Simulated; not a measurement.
## BP monolayer: energy less the reference against strain, fitted and tested on a withheld row

System: BP monolayer, 1 B and 1 P in the cell. From the study “BP monolayer: modes against uniaxial strain along a, the zigzag direction, with the width clamped”.

Method: DFT LDA, scalar-relativistic, plane waves, PAW; PAW set soft_1. Settings shared by all rows: cutoff 420 eV, 12×12×1 k-mesh. The width is clamped, so the contraction across the strain that a free sheet shows is left out. The starting cell was built on a prototype and not taken from a measurement. The PAW files were made for PBE; the program adapts parts of them to the functional of the run, but their partial waves stay those of PBE, an approximation that was not tested in this session. Only the zone centre was solved, so an instability at another wavevector cannot show here.

Energies are extrapolated to zero smearing, and E0 is that at rest; the cell is clamped and the atoms are relaxed.

The table, with one value held back:

| strain (%) | energy less the reference (meV/atom) |
| --- | --- |
| -3 | 19.52 |
| -2 | ? |
| -1 | 2.10 |
| 0 | 0.00 |
| 1 | 2.03 |
| 2 | 8.01 |
| 3 | 17.72 |
| 4 | 30.97 |
| 5 | 47.58 |

Fit the rows given and predict the energy less the reference at strain = -2 %.

**Law.** Counted from rest, the energy starts with the square of the strain, and a cubic term holds the first anharmonic part. In symbols, E = c2 x² + c3 x³, x in %, with energy less the reference in meV/atom.

**Fit.** Least squares on 7 rows gives c2 = 2.0689 and c3 = -0.033193.

| strain (%) | computed | fit | computed − fit |
| --- | --- | --- | --- |
| -3 | 19.52 | 19.516 | 0.004 |
| -1 | 2.10 | 2.102 | -0.002 |
| 1 | 2.03 | 2.036 | -0.006 |
| 2 | 8.01 | 8.010 | 0.000 |
| 3 | 17.72 | 17.724 | -0.004 |
| 4 | 30.97 | 30.978 | -0.008 |
| 5 | 47.58 | 47.573 | 0.007 |

The cubic term is negative, so stretching costs less than compression of the same size.

**Prediction.** At strain = -2 % the law predicts 8.541 meV/atom. The computed value is 8.54 meV/atom, within one unit of its last digit of the prediction. The row lies between fitted rows, so this is an interpolation. The miss is of the size of the rounding of the printed values.

Wall times in the study that this comes from, which may hold more runs than are used here (LDA, BP, 2 atoms, k-mesh 12×12×1, cutoff 420 eV), all on 4 threads of Arm Neoverse V1, shared host:

| run | runs | wall time |
| --- | --- | --- |
| cell relaxation | 2 | 5.2 to 7 s each |
| DFPT phonons | 9 | 8.8 to 11 s each |
| relaxation of atoms | 8 | 11 s each |

[Hosts, paths, dates, database ids (printed as entryN), source tags and the programs' standing remarks are cut or masked in the printed files.]
